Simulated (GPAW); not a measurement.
Records of electronic-structure calculations.

```
C(111), 5 bilayers, H below, OH above: work function by functional and basis
1.0
     2.52437    0.00000    0.00000
    -1.26219    2.18617    0.00000
     0.00000    0.00000   27.68985
H C O
2 10 1
Direct
  0.00025 0.00050 0.28930
  0.86766 0.73532 0.70782
  0.00047 0.00094 0.32944
  0.33390 0.66779 0.34708
  0.33448 0.66896 0.40321
  0.66801 0.33602 0.42180
  0.66884 0.33767 0.47764
  0.00230 0.00460 0.49625
  0.00239 0.00477 0.55211
  0.33572 0.67145 0.57075
  0.33468 0.66937 0.62667
  0.66704 0.33407 0.64530
  0.65199 0.30397 0.69655
# method: GPAW, PAW setups; slab in vacuum (and 2 further levels or steps)
# program: GPAW 26.7.0
# settings of one run: mode pw, cutoff 500 eV, PBE, k mesh (14, 14), fermi-dirac smearing, smearing width 0.1 eV, nbands 160, dipole on, probe 5.8 Å
# cost: 9 runs, 2.9 h in all on 1 thread of Arm Neoverse N1, shared host (the runs of this entry)
# notes: The levels nearest the Fermi level on the mesh lie 1.89 eV apart, so the slab is gapped there: the smearing puts the Fermi level inside the gap, and from either face the ionisation energy is the work function plus 0.93 eV. Both are Kohn-Sham levels on the mesh, and semilocal gaps are too small, so the affinity tends to come out too large and the ionisation energy too small. Work functions of a gapped slab move with the place of the Fermi level in the gap; over the runs without a planted fault the highest filled level on the mesh lies 4.24 (RPBE) to 5.04 eV (vdW-DF2) under the upper vacuum level. The in-plane lattice was kept as typed, which isn’t the functional’s own and leaves some strain; spin-orbit coupling and temperature are left out.
# work function, upper and lower face (Fermi level placed in the gap by the smearing): 3.444 and 1.779 eV
# ionisation energy from the upper face (highest filled level on the mesh): 4.37 eV
# electron affinity from the upper face (lowest empty Kohn-Sham level on the mesh): 2.48 eV
# dipole along the normal: -0.0509 e Å
```

[Logs are printed without paths, hosts, clocks, repeated set-up lines and the standing remarks that a program may print on its own settings, such as how far it seeks lower states.]

[Hosts, paths, dates, database ids (printed as entryN), source tags and the programs' standing remarks are cut or masked in the printed files.]
